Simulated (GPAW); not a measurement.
Computed results, one entry a study.

A GW chain in GPAW: GeBr2 (2H monolayer). The cell holds 3 atoms: 1 Ge and 2 Br. Cell: a = 3.942 Å, b = 3.942 Å, c = 14.100 Å, α = 90.0°, β = 90.0°, γ = 120.0°. Vacuum lies along c. The calculation used DFT, PBE, plane waves, PAW (and 1 further level or step) in GPAW 26.7.0, with cutoff 550 eV, GPAW PAW setups 1.2.1 data release, 9×9×1 k-mesh in one of its runs. The PBE gap is 2.67 eV, indirect, the G0W0 gap on the mesh is 4.14 eV and the GW settings are 9×9×1 mesh, 143 bands, screening to 48 eV, full frequency, Hilbert transform. The known limits are not at the basis limit; no spin-orbit coupling. It took 5 runs, 4.5 min in all on 8 MPI ranks of Arm Neoverse V2, shared host (the runs of this entry). G0W0 moves the gap on the mesh from 2.67 eV to 4.14 eV (+1.46 eV), with Z of 0.75 and 0.77 at the edges. Only 3 of the mesh's irreducible points were corrected, so a valley elsewhere could overtake. Values taken over the cell's volume include its vacuum. The start is a generated structure, not a measured one. Limits: no spin-orbit coupling. Bands and cutoff are finite, so the gap is not at the basis limit. The miss can reach some tenths of an eV and take either sign; the mesh is an error of its own.

[Runs of the session that timed out or met a known fault of the program may be left out.]

[Hosts, paths, dates, database ids (printed as entryN), source tags and the programs' standing remarks are cut or masked in the printed files.]
